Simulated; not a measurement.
# The 2H-WSTe bilayer (2H stacking) between two gates, part 2 of 3

How do the bands of the 2H-WSTe bilayer (2H stacking) follow a displacement field between two gates?

Plane-wave DFT, PBE-D3(BJ), built-in PAW.

So far. Step 2 (Relaxing the slab): The lattice constant a goes from 3.365 to 3.325 Å.

### 3. Gated layer, displacement field 0, start network

The slab is cut off from its images along the normal. Two sheets of opposite charge stand for the gates, so the stack stays neutral in a displacement field; barriers ahead of the sheets keep electrons from leaking to them. The uncharged case sets the zero.

The cell differs from the one that the last finished run ended in (c 52.177 → 50.482 Å).

The input, input.yaml:

```yaml
crystal:
  lattice:
    - [3.3250437666, 0.0, 0.0]
    - [-1.6625218833, 2.8795723706, 0.0]
    - [0.0, 0.0, 50.4816778812]
  atoms:
    - { symbol: Te, position: [0.3333333333, 0.6666666667, 0.4021260951] }
    - { symbol: W, position: [0.0, 0.0, 0.4401567056] }
    - { symbol: S, position: [0.3333333333, 0.6666666667, 0.4696298567] }
    - { symbol: Te, position: [0.0, 0.0, 0.5303453163] }
    - { symbol: W, position: [0.3333333333, 0.6666666667, 0.5684165419] }
    - { symbol: S, position: [0.0, 0.0, 0.5978739049] }
  periodic: [true, true, false]
  symmetry: { detect: true }
kpoints:
  mp_grid: { grid: [24, 24, 1] }
  band_path:
    path: [[0, 0, 0], [0.5, 0, 0], [0.33333333, 0.33333333, 0], [0, 0, 0]]
    npoints: 16
hamiltonian:
  xc: pbe
  dispersion: d3bj
scf:
  occupations: { method: fermi_dirac, width: 0.02585 }
  convergence: { dr2_threshold: 1.0e-10 }
output:
  forces: true
  eigenvalues: true
  dos: { projected: true, e_range: [-3, 3], de: 0.01 }
  write_potential: true
  write_density: true
  volumetric_format: npy
  elf: true
external_charges:
  - { charge: 0, barrier: 10, axis: 3, height: 34.682, sigma: 0.25 }
  - { charge: 0, barrier: 10, axis: 3, height: 15.8, sigma: 0.25 }
```

Launch:

```
$ dft run input.yaml --threads 4 --pin off --max-ram 6144MiB --backend cpu --events-out ev --progress --plain --runs-dir out
```

Numbers of over 12 decimals in the logs are rounded to 6 here.

What it wrote:

```text
[...]
Crystal: 6 atoms, lattice volume = 483.347 Å³
Basis set: ecut = 420 eV, 9553 PW (Γ), exchange–correlation on 48×48×720 points (8 copies of the dense FFT grid, shifted against one another)
Bands: 44, of which v1, the nominal top of the filled ones, is band 36 counted from 1 (35 counted from 0)
Symmetry: 6 space group operations
[...]
k-points: 61 of 576 (time reversal used)
[...]
SCF iter   1: F=—  HF=-36538.432073 eV  |F-HF|=—  |Δ(HF+E_count)|=         —  Δρ=3.02e-3  dr2=7.48e-1  ethr=1.77e-3  ⟨swp⟩=19.6  Hψ=21089  notcnv=0  defer=9
[...]
SCF iter  19: F=-36538.358241 eV  HF=-36538.358241 eV  |F-HF|=7.28e-11  |Δ(HF+E_count)|=  9.09e-10  Δρ=5.41e-8  dr2=3.28e-11  ethr=1.00e-12  ⟨swp⟩=26.9  Hψ=24899  notcnv=0
SCF 1 converged in 19 iterations: F = -36538.358241 eV  dr2 = 3.28e-11
[...]
NSCF: frozen V_eff on 49 k-points
[...]
SCF converged after 19 iterations
Free energy (F): -36538.358241 eV
[...]
Internal energy: -36538.357546 eV  (E = F + TS)
E sigma→0 (E₀):  -36538.357894 eV
Entropy (-TS):   -0.000694 eV (-0.116 meV/atom)
Fermi energy:    -4.362930 eV
[...]
--- Forces (eV/Å), atoms and charges each counted from 1 ---
  atom   1  Te    -0.00000000    -0.00000000     0.01043791
  atom   2  W      0.00000000     0.00000000    -0.01741143
  atom   3  S      0.00000000    -0.00000000     0.00701378
  atom   4  Te    -0.00000000     0.00000000     0.00728404
  atom   5  W      0.00000000    -0.00000000    -0.02406225
  atom   6  S     -0.00000000     0.00000000     0.01731721
  external charge   1     0.00000000     0.00000000     0.00025004
  external charge   2     0.00000000     0.00000000    -0.00082960
  max |Σ_I F_I| component, the external charges' with the atoms': 2.99e-7 eV/Å
--- Band table (eV; the first three rows and the last of 61) ---
  k-point 0: bands = [... 32 lower, -5.2857, -5.2857, -5.1770, -4.4088, -2.8965, -2.8965, -1.7915, -1.7915, ... 4 higher]
  k-point 1: bands = [... 32 lower, -5.3841, -5.3135, -5.1571, -4.4246, -2.9120, -2.8738, -2.0039, -1.8265, ... 4 higher]
  k-point 2: bands = [... 32 lower, -5.5798, -5.3858, -5.2079, -4.4740, -2.9405, -2.8281, -2.4316, -1.9052, ... 4 higher]
  k-point 60: bands = [... 32 lower, -7.6615, -6.6573, -5.8780, -4.7478, -4.1852, -3.2432, -3.0267, -2.2648, ... 4 higher]
```

The job ended after 44 s (4 threads of AMD EPYC 9R14 (Zen 4), shared host; peak memory 1.6 GiB).

The column dr2 measures how far the density is from self-consistency, as an energy; F and HF (Harris–Foulkes) agree once it is small.

Numbers from this step:

```yaml
energy_at_zero_smearing: -36538.3579 eV
gap_along_the_path: 0.1120 eV
smallest_direct_gap_along_the_path: 0.5626 eV
gap_the_smaller_of_path_and_mesh: 0.1120 eV
potential_beyond_the_upper_barrier_and_gate_less_the_barrier_from_the_fermi_level: 5.651 eV
```

Running mean over a fixed 2.7 Å (it still follows the layers) of the planar mean; beyond a gate it holds the 10 eV model barrier. Table of electron's electrostatic potential energy less the Fermi level by z:

z (Å), electron's electrostatic potential energy less the Fermi level (eV) and a bar from the least value:
```
        4       13.1 ###########################
        6       13.1 ###########################
        8       13.1 ###########################
       10       13.1 ###########################
       12       13.1 ###########################
       14       13.1 ###########################
       16        7.3 #####################
       18        2.4 ###############
       20       -3.2 ########
       22      -10.7 
       24       -4.3 #######
       26       -0.7 ###########
       28       -8.4 ###
       30       -6.4 #####
       32        4.4 #################
       34        8.1 #####################
       36       15.2 ##############################
       38       15.7 ##############################
       40       15.7 ##############################
       42       15.7 ##############################
       44       15.7 ##############################
       46       15.7 ##############################
```

The density of states has structure finer than the step of the table below, so its rows give means over 0.2 eV, whole bins alone (the curve runs from -3 to 2.05 eV). Peaks (eV: height): -2.26: 9.60, -1.75: 14.2, -0.65: 9.96, 1.00: 8.96, 1.23: 8.51, 1.45: 8.49, 2.01: 8.41.

The density of states by energy, zero at the Fermi level of the run, which the smearing sets inside the gap; means over each step:

energy (eV), density of states (states/eV a cell) and a bar:
```
     -2.8        3.8 #################
     -2.6        3.5 ###############
     -2.4        2.8 ############
     -2.2        6.6 ##############################
     -2.0        4.4 ###################
     -1.8        6.1 ############################
     -1.6        4.3 ###################
     -1.4        2.1 ########
     -1.2        2.7 ###########
     -1.0        1.3 #####
     -0.8        1.9 ########
     -0.6        5.8 ##########################
     -0.4        1.7 ######
     -0.2        0.7 ##
      0.0        0.3 
      0.2        2.5 ##########
      0.4        3.5 ###############
      0.6        1.8 #######
      0.8        1.1 ####
      1.0        3.9 #################
      1.2        6.0 ###########################
      1.4        5.8 ##########################
      1.6        3.1 #############
      1.8        1.9 #######
```

Projected DOS per atom over height of the atomic layer and energy from the Fermi level. Layers: Te W S Te W S from below.

Ten even steps from '_' (0.00 states/eV) to '@' (3.04 states/eV), each cell a mean:
```
..++::..==__
__..____..__
..++--..++__
::@@::..::__
::@@..______
__::________
..==________
::##________
__::________
________..__
________::..
______--@@--
______..::..
______..::__
______..==..
__::__..::__
::##::--::..
..--..--..::
..--__**----
..--__..____
..--__::....
::::....----
```
Columns: height of the atomic layer (Å) from 20.3 to 30.2 (not evenly spaced); rows upwards: energy from the Fermi level (eV) from -2.98 to 2.02.

Electronic bands along the path, in eV, zero at the Fermi level of the run, which the smearing sets inside the gap:

| point | band 33 | band 34 | band 35 | band 36 | band 37 | band 38 | band 39 | band 40 |
| --- | --- | --- | --- | --- | --- | --- | --- | --- |
| Γ | -0.92 | -0.92 | -0.81 | -0.05 | 1.47 | 1.47 | 2.57 | 2.57 |
| halfway | -2.19 | -1.83 | -1.15 | -0.82 | 0.36 | 1.16 | 1.47 | 2.07 |
| M | -2.18 | -1.91 | -1.03 | -0.74 | 0.87 | 1.05 | 1.97 | 2.19 |
| halfway | -2.74 | -2.27 | -1.62 | -0.48 | 0.61 | 1.36 | 1.67 | 2.00 |
| K | -3.30 | -2.29 | -1.52 | -0.38 | 0.18 | 1.12 | 1.34 | 2.10 |
| halfway | -2.03 | -1.77 | -1.72 | -0.56 | 0.12 | 0.99 | 1.17 | 1.83 |
| Γ | -0.92 | -0.92 | -0.81 | -0.05 | 1.47 | 1.47 | 2.57 | 2.57 |

Electrostatic potential energy in the ca plane at fractional y = 0.667, with atoms of Te and S and W within 0.2 Å of it. With pseudopotentials it is smooth inside the atoms' cores, unlike the true potential.

Values in eV, 5 rows by 16 columns, each cell a mean:
```
  9   9   6  -1  -1  -2  -4  -6 -12 -17  -4  -1  -3 -18 -10  -5
  9   9   6  -1  -1  -2  -9 -14 -10 -12  -8  -3  -3 -12  -9 -14
  9   9   6  -1  -1  -3 -14  -6 -11  -9 -37 -16  -2  -4 -13 -43
  9   9   6  -1  -1  -3 -11   2 -13 -10 -39 -20  -1  -3 -15 -44
  9   9   6  -1  -1  -2 -13 -18 -10 -10 -18  -6  -2  -8  -9 -27
```
Columns run along c (16.0 Å, from fractional 0.26 to 0.58 of the cell; values clipped at the 3rd and 97th percentile), rows up along a (3.3 Å). Atoms in or near the plane, at fractional coordinates: Te at (0.40, 0.33), S at (0.47, 0.33), W at (0.57, 0.33).

ELF in the ca plane at fractional y = 0.667, with atoms of Te and S and W within 0.2 Å of it. It is the smooth field of the valence electrons, not physical close to the nuclei.

Values, 5 rows by 16 columns, each cell a mean:
```
0.00 0.00 0.00 0.00 0.01 0.06 0.25 0.37 0.22 0.24 0.24 0.09 0.43 0.53 0.51 0.33
0.00 0.00 0.00 0.00 0.03 0.28 0.52 0.49 0.32 0.27 0.58 0.36 0.31 0.53 0.49 0.28
0.00 0.00 0.00 0.01 0.16 0.71 0.53 0.22 0.40 0.45 0.60 0.81 0.12 0.28 0.34 0.57
0.00 0.00 0.00 0.01 0.20 0.76 0.46 0.12 0.37 0.46 0.39 0.85 0.12 0.20 0.33 0.48
0.00 0.00 0.00 0.00 0.07 0.48 0.62 0.46 0.40 0.34 0.75 0.58 0.21 0.47 0.43 0.39
```
Columns run along c (16.0 Å, from fractional 0.26 to 0.58 of the cell), rows up along a (3.3 Å). Atoms in or near the plane, at fractional coordinates: Te at (0.40, 0.33), S at (0.47, 0.33), W at (0.57, 0.33).

Valence density in the ca plane at fractional y = 0.667, with atoms of Te and S and W within 0.2 Å of it. It is the smooth field of the valence electrons, not physical close to the nuclei.

Ten steps, logarithmic in the rise over the least value, from '0' (0 e/Å³) to '9' (13 e/Å³), each cell a mean:
```
00000000000000000112222233322110001233332222
00000000000000000111222234321110001233332222
00000000000000000122222233322221001223322222
00000000000000001245533222234432101122223455
00000000000000012368863222344443210111223677
00000000000000012489973222343344210011124777
00000000000000012479973222344344210011224677
00000000000000001356643222344443100112223566
00000000000000001233332223233321101122322333
```
Columns run along c (16.0 Å, from fractional 0.26 to 0.58 of the cell), rows up along a (3.3 Å). Atoms in or near the plane, at fractional coordinates: Te at (0.40, 0.33), S at (0.47, 0.33), W at (0.57, 0.33).

The gap, the smaller of path and mesh, is 0.112 eV.

### 4. Gated layer, displacement field 0.543 V/nm

input.yaml: that of step 3 with these lines changed.

```diff
@@ -28,3 +28,2 @@
   eigenvalues: true
-  dos: { projected: true, e_range: [-3, 3], de: 0.01 }
   write_potential: true
@@ -32,5 +31,6 @@
   volumetric_format: npy
-  elf: true
 external_charges:
   - { charge: 0, barrier: 10, axis: 3, height: 34.682, sigma: 0.25 }
+  - { charge: -0.002872, axis: 3, height: 36.182, sigma: 0.5 }
   - { charge: 0, barrier: 10, axis: 3, height: 15.8, sigma: 0.25 }
+  - { charge: 0.002872, axis: 3, height: 14.3, sigma: 0.5 }
```

What it wrote:

```text
[...]
Crystal: 6 atoms, lattice volume = 483.347 Å³
Basis set: ecut = 420 eV, 9553 PW (Γ), exchange–correlation on 48×48×720 points (8 copies of the dense FFT grid, shifted against one another)
Bands: 44, of which v1, the nominal top of the filled ones, is band 36 counted from 1 (35 counted from 0)
Symmetry: 6 space group operations
[...]
k-points: 61 of 576 (time reversal used)
[...]
SCF iter   1: F=—  HF=-36539.320873 eV  |F-HF|=—  |Δ(HF+E_count)|=         —  Δρ=1.86e-2  dr2=7.33e0  ethr=3.10e-3  ⟨swp⟩=19.5  Hψ=20885  notcnv=0
[...]
SCF iter  22: F=-36538.350113 eV  HF=-36538.350113 eV  |F-HF|=2.49e-9  |Δ(HF+E_count)|=  3.71e-10  Δρ=8.95e-8  dr2=3.41e-11  ethr=1.00e-12  ⟨swp⟩=30.0  Hψ=26941  notcnv=0
SCF 1 converged in 22 iterations: F = -36538.350113 eV  dr2 = 3.41e-11
[...]
SCF converged after 22 iterations
Free energy (F): -36538.350113 eV
[...]
Internal energy: -36538.349161 eV  (E = F + TS)
E sigma→0 (E₀):  -36538.349637 eV
Entropy (-TS):   -0.000952 eV (-0.159 meV/atom)
Fermi energy:    -4.372280 eV
[...]
--- Forces (eV/Å), atoms and charges each counted from 1 ---
  atom   1  Te     0.00000000    -0.00000000     0.01010061
  atom   2  W      0.00000000     0.00000000    -0.01823549
  atom   3  S     -0.00000000     0.00000000     0.00846246
  atom   4  Te     0.00000000     0.00000000     0.00729931
  atom   5  W      0.00000000    -0.00000000    -0.01988707
  atom   6  S     -0.00000000     0.00000000     0.01290835
  external charge   1     0.00000000     0.00000000     0.00023256
  external charge   2     0.00000000     0.00000000    -0.00007796
  external charge   3     0.00000000     0.00000000    -0.00087938
  external charge   4     0.00000000     0.00000000     0.00007792
  max |Σ_I F_I| component, the external charges' with the atoms': 1.33e-6 eV/Å
--- Band table (eV; the first three rows and the last of 61) ---
  k-point 0: bands = [... 32 lower, -5.2880, -5.2880, -5.1896, -4.4063, -2.9138, -2.9138, -1.8123, -1.8123, ... 4 higher]
  k-point 1: bands = [... 32 lower, -5.3886, -5.3158, -5.1679, -4.4220, -2.9292, -2.8910, -2.0300, -1.8473, ... 4 higher]
  k-point 2: bands = [... 32 lower, -5.5851, -5.3882, -5.2189, -4.4713, -2.9579, -2.8453, -2.4553, -1.9260, ... 4 higher]
  k-point 60: bands = [... 32 lower, -7.6718, -6.6581, -5.8971, -4.7505, -4.2034, -3.2619, -3.0291, -2.2844, ... 4 higher]
```

It took 49 s on 4 threads; peak memory 1.5 GiB.

This step gave:

* energy at zero smearing: -36538.3496 eV
* gap along the path: 0.08883 eV
* smallest direct gap along the path: 0.5471 eV
* gap, the smaller of path and mesh: 0.08883 eV
* potential beyond the upper barrier and gate, less the barrier, from the Fermi level: 5.929 eV

The electronic bands at the labelled points (eV, zero at the Fermi level of the run, which the smearing sets inside the gap):

| point | band 33 | band 34 | band 35 | band 36 | band 37 | band 38 | band 39 | band 40 |
| --- | --- | --- | --- | --- | --- | --- | --- | --- |
| Γ | -0.92 | -0.92 | -0.82 | -0.03 | 1.46 | 1.46 | 2.56 | 2.56 |
| halfway | -2.19 | -1.83 | -1.15 | -0.81 | 0.35 | 1.15 | 1.47 | 2.07 |
| M | -2.19 | -1.92 | -1.02 | -0.73 | 0.86 | 1.04 | 1.97 | 2.20 |
| halfway | -2.73 | -2.27 | -1.63 | -0.47 | 0.59 | 1.35 | 1.67 | 1.99 |
| K | -3.30 | -2.29 | -1.52 | -0.38 | 0.17 | 1.11 | 1.34 | 2.09 |
| halfway | -2.03 | -1.76 | -1.73 | -0.55 | 0.11 | 0.98 | 1.17 | 1.82 |
| Γ | -0.92 | -0.92 | -0.82 | -0.03 | 1.46 | 1.46 | 2.56 | 2.56 |

The gap, the smaller of path and mesh, is 0.089 eV.

### 5. Gated layer, displacement field 1.09 V/nm

input.yaml: that of step 4 with these lines changed.

```diff
@@ -33,4 +33,4 @@
   - { charge: 0, barrier: 10, axis: 3, height: 34.682, sigma: 0.25 }
-  - { charge: -0.002872, axis: 3, height: 36.182, sigma: 0.5 }
+  - { charge: -0.005745, axis: 3, height: 36.182, sigma: 0.5 }
   - { charge: 0, barrier: 10, axis: 3, height: 15.8, sigma: 0.25 }
-  - { charge: 0.002872, axis: 3, height: 14.3, sigma: 0.5 }
+  - { charge: 0.005745, axis: 3, height: 14.3, sigma: 0.5 }
```

What it wrote:

```text
[...]
Crystal: 6 atoms, lattice volume = 483.347 Å³
Basis set: ecut = 420 eV, 9553 PW (Γ), exchange–correlation on 48×48×720 points (8 copies of the dense FFT grid, shifted against one another)
Bands: 44, of which v1, the nominal top of the filled ones, is band 36 counted from 1 (35 counted from 0)
Symmetry: 6 space group operations
[...]
k-points: 61 of 576 (time reversal used)
[...]
--- Band table (eV; the first three rows and the last of 61) ---
  k-point 0: bands = [... 32 lower, -5.2924, -5.2924, -5.2017, -4.4060, -2.9295, -2.9295, -1.8314, -1.8314, ... 4 higher]
  k-point 1: bands = [... 32 lower, -5.3948, -5.3203, -5.1785, -4.4216, -2.9450, -2.9068, -2.0559, -1.8664, ... 4 higher]
  k-point 2: bands = [... 32 lower, -5.5918, -5.3927, -5.2298, -4.4709, -2.9738, -2.8611, -2.4776, -1.9450, ... 4 higher]
  k-point 60: bands = [... 32 lower, -7.6822, -6.6609, -5.9146, -4.7552, -4.2200, -3.2794, -3.0337, -2.3024, ... 4 higher]
[key lines of the parts left out:]
SCF converged after 19 iterations
Free energy (F): -36538.340536 eV
Fermi energy:    -4.382072 eV
```

The job ended after 47 s (4 threads; peak memory 1.4 GiB).

The electronic bands at the labelled points (eV, zero at the Fermi level of the run, which the smearing sets inside the gap):

| point | band 33 | band 34 | band 35 | band 36 | band 37 | band 38 | band 39 | band 40 |
| --- | --- | --- | --- | --- | --- | --- | --- | --- |
| Γ | -0.91 | -0.91 | -0.82 | -0.02 | 1.45 | 1.45 | 2.55 | 2.55 |
| halfway | -2.19 | -1.83 | -1.14 | -0.80 | 0.34 | 1.14 | 1.47 | 2.07 |
| M | -2.19 | -1.93 | -1.01 | -0.72 | 0.85 | 1.04 | 1.96 | 2.20 |
| halfway | -2.72 | -2.26 | -1.64 | -0.46 | 0.59 | 1.34 | 1.67 | 1.99 |
| K | -3.30 | -2.28 | -1.53 | -0.37 | 0.16 | 1.10 | 1.35 | 2.08 |
| halfway | -2.02 | -1.76 | -1.73 | -0.55 | 0.10 | 0.97 | 1.17 | 1.82 |
| Γ | -0.91 | -0.91 | -0.82 | -0.02 | 1.45 | 1.45 | 2.55 | 2.55 |

The gap, the smaller of path and mesh, is 0.069 eV.

### 6. Gated layer, displacement field 2.17 V/nm

input.yaml: that of step 5 with these lines changed.

```diff
@@ -28,2 +28,3 @@
   eigenvalues: true
+  dos: { projected: true, e_range: [-3, 3], de: 0.01 }
   write_potential: true
@@ -31,6 +32,7 @@
   volumetric_format: npy
+  elf: true
 external_charges:
   - { charge: 0, barrier: 10, axis: 3, height: 34.682, sigma: 0.25 }
-  - { charge: -0.005745, axis: 3, height: 36.182, sigma: 0.5 }
+  - { charge: -0.01149, axis: 3, height: 36.182, sigma: 0.5 }
   - { charge: 0, barrier: 10, axis: 3, height: 15.8, sigma: 0.25 }
-  - { charge: 0.005745, axis: 3, height: 14.3, sigma: 0.5 }
+  - { charge: 0.01149, axis: 3, height: 14.3, sigma: 0.5 }
```

What it wrote:

```text
[...]
Crystal: 6 atoms, lattice volume = 483.347 Å³
Basis set: ecut = 420 eV, 9553 PW (Γ), exchange–correlation on 48×48×720 points (8 copies of the dense FFT grid, shifted against one another)
Bands: 44, of which v1, the nominal top of the filled ones, is band 36 counted from 1 (35 counted from 0)
Symmetry: 6 space group operations
[...]
k-points: 61 of 576 (time reversal used)
[...]
--- Band table (eV; the first three rows and the last of 61) ---
  k-point 0: bands = [... 32 lower, -5.3064, -5.3064, -5.2251, -4.4104, -2.9584, -2.9584, -1.9417, -1.8662, ... 4 higher]
  k-point 1: bands = [... 32 lower, -5.4110, -5.3343, -5.2001, -4.4260, -2.9739, -2.9356, -2.1121, -1.9012, ... 4 higher]
  k-point 2: bands = [... 32 lower, -5.6088, -5.4068, -5.2519, -4.4755, -3.0032, -2.8900, -2.5203, -1.9797, ... 4 higher]
  k-point 60: bands = [... 32 lower, -7.7035, -6.6710, -5.9463, -4.7693, -4.2500, -3.3119, -3.0481, -2.3357, ... 4 higher]
[key lines of the parts left out:]
SCF converged after 18 iterations
Free energy (F): -36538.317098 eV
Fermi energy:    -4.403039 eV
```

Run time: 52 s. Hardware: 4 threads; peak memory 1.6 GiB.

The density of states has structure finer than the step of the table below, so its rows give means over 0.1 eV, whole bins alone (the curve runs from -3 to 2.02 eV). Peaks (eV: height): -2.16: 8.81, -1.75: 17.7, -0.62: 11.0, 0.97: 10.0, 1.21: 8.45, 1.47: 9.30, 1.95: 8.55.

The density of states by energy, zero at the Fermi level of the run, which the smearing sets inside the gap; means over each step:

| energy (eV) | density of states (states/eV a cell) |
| --- | --- |
| -2.9 | 4.89 |
| -2.8 | 3.57 |
| -2.7 | 3.56 |
| -2.6 | 3.80 |
| -2.5 | 2.69 |
| -2.4 | 2.83 |
| -2.3 | 3.73 |
| -2.2 | 7.58 |
| -2.1 | 4.49 |
| -2.0 | 4.63 |
| -1.9 | 5.69 |
| -1.8 | 5.58 |
| -1.7 | 7.48 |
| -1.6 | 3.56 |
| -1.5 | 1.95 |
| -1.4 | 1.89 |
| -1.3 | 2.31 |
| -1.2 | 3.23 |
| -1.1 | 2.03 |
| -1.0 | 1.23 |
| -0.9 | 1.15 |
| -0.8 | 1.67 |
| -0.7 | 2.72 |
| -0.6 | 7.03 |
| -0.5 | 4.52 |
| -0.4 | 1.84 |
| -0.3 | 0.681 |
| -0.2 | 0.664 |
| -0.1 | 0.715 |
| 0.0 | 0.493 |
| 0.1 | 1.78 |
| 0.2 | 2.79 |
| 0.3 | 4.02 |
| 0.4 | 2.98 |
| 0.5 | 2.03 |
| 0.6 | 1.66 |
| 0.7 | 1.44 |
| 0.8 | 0.993 |
| 0.9 | 0.442 |
| 1.0 | 6.45 |
| 1.1 | 4.52 |
| 1.2 | 6.77 |
| 1.3 | 4.30 |
| 1.4 | 5.70 |
| 1.5 | 6.72 |
| 1.6 | 2.28 |
| 1.7 | 1.33 |
| 1.8 | 1.59 |
| 1.9 | 5.28 |

The gap, the smaller of path and mesh, is 0.038 eV.

(Continued in part 3 of 3.)

[Logs are printed without paths, hosts, clocks, repeated set-up lines and the standing remarks that a program may print on its own settings, such as how far it seeks lower states.]

[Hosts, paths, dates, database ids (printed as entryN), source tags and the programs' standing remarks are cut or masked in the printed files.]

[Maps of the electrostatic potential energy from the program leave out the sawtooth potential of an applied field or a dipole correction, so their vacuum need not be flat; planar profiles and work functions include it.]

[The density of states shown here was stored with 400 of the rows of the run's finer table, so its peaks can read low, often by over a quarter, or be missed, and its means over a window can be off by a tenth or more.]
